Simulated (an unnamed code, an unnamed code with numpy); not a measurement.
# AlGaN2 ([0001] superlattice of 3 + 3 bilayers, cell built by hand): Seebeck coefficient, 600 K against p-type doping, fitted and tested on a withheld row

The structure was built from a prototype and need not be the compound's stable phase.

System: AlGaN2 ([0001] superlattice of 3 + 3 bilayers, cell built by hand), 3 Ga, 3 Al and 6 N in the cell, space group P3m1. Cell as run: a = 3.144, b = 3.144, c = 15.260 Å, angles 90.0, 90.0, 120.0°, 12 atoms. From the study “Carriers in AlGaN2 ([0001] superlattice of 3 + 3 bilayers, cell built by hand)”.

Method: DFT r2SCAN, scalar-relativistic, plane waves, PAW; PAW set soft_1 (unnamed code). Settings shared by all rows: cutoff 600 eV. Semilocal functionals usually give gaps that are too small, and light masses that are too light along with them. Spin–orbit coupling is left out, which can shift and split bands of the heavier elements. The cell was built by hand with ideal stacking and relaxed free-standing, without a substrate.

Boltzmann transport in rigid bands with a constant relaxation time, without phonon drag. Mean of the diagonal.

The table, with one value held back:

```tsv
p-type doping (cm⁻³)	Seebeck coefficient, 600 K (μV/K)
1.000e17	?
1.000e18	680.6
3.000e18	585.9
1.000e19	482.2
3.000e19	387.8
1.000e20	285.1
3.000e20	195.5
1.000e21	124.2
```

Q: Choose a law, fit it, and give the withheld Seebeck coefficient, 600 K (p-type doping = 1.000e17 cm⁻³).

**Law.** For a non-degenerate semiconductor the Seebeck coefficient moves by (k/e) ln 10 = 198 μV/K for each decade of carriers, a straight line in log10 n. Only rows with |S| over 200 μV/K (a picked bound, near the onset of degeneracy) and past any maximum of |S| are used. In symbols, S = c0 + c1 log10 n, with Seebeck coefficient, 600 K in μV/K.

**Fit.** Least squares on 5 rows: the means are 18.9908 for log10 n and 484.32 for the value; the sums about the means are Sxx = 2.50063 and Sxy = -494.666. So c1 = Sxy/Sxx = -197.816 and c0 = 484.32 − c1 × 18.9908 = 4241.01.

```tsv
p-type doping (cm⁻³)	log10 n	computed	fit	computed − fit
1.000e18	18	680.6	680.32	0.28
3.000e18	18.477	585.9	585.96	-0.06
1.000e19	19	482.2	482.51	-0.31
3.000e19	19.477	387.8	388.15	-0.35
1.000e20	20	285.1	284.69	0.41
```

The slope is -198 μV/K a decade, 100 % of the non-degenerate 198.

**Prediction.** At p-type doping = 1.000e17 cm⁻³, log10 n = 17, so the law predicts 878.14 μV/K. The computed value is 879.0 μV/K, 0.86 above the prediction (0.1 % of it). The row lies beyond the fitted rows, so this is an extrapolation. The miss is 2.8 times the rms residual of the fit, 0.30.

Measured cost of this study's runs, whether or not they are used above (unnamed code, r2SCAN, AlGaN2, 12 atoms, cutoff 600 eV), all on 4 threads of Intel Xeon at 2.50GHz (Skylake/Cascade Lake), shared host:

| run | k-mesh | dense mesh | runs | wall time |
| --- | --- | --- | --- | --- |
| SCF | 6×6×2 | – | 1 | 20 s |
| cell relaxation | 9×9×2 | – | 3 | 63 s to 2.4 min each |
| SCF, dense-mesh levels and bands, from a saved state | 9×9×2 | 18×18×4 | 1 | 99 s |
| SCF and states at listed k-points, from a saved state | 9×9×2 | – | 1 | 66 s |

Each time is that of one step. Some steps read the files of earlier runs, which need not all be listed here.

[Launcher and loader lines and one remark on files are left out of these logs.]

[Logs are printed without paths, hosts, clocks, repeated set-up lines and the standing remarks that a program may print on its own settings, such as how far it seeks lower states.]

[Hosts, paths, dates, database ids (printed as entryN), source tags and the programs' standing remarks are cut or masked in the printed files.]
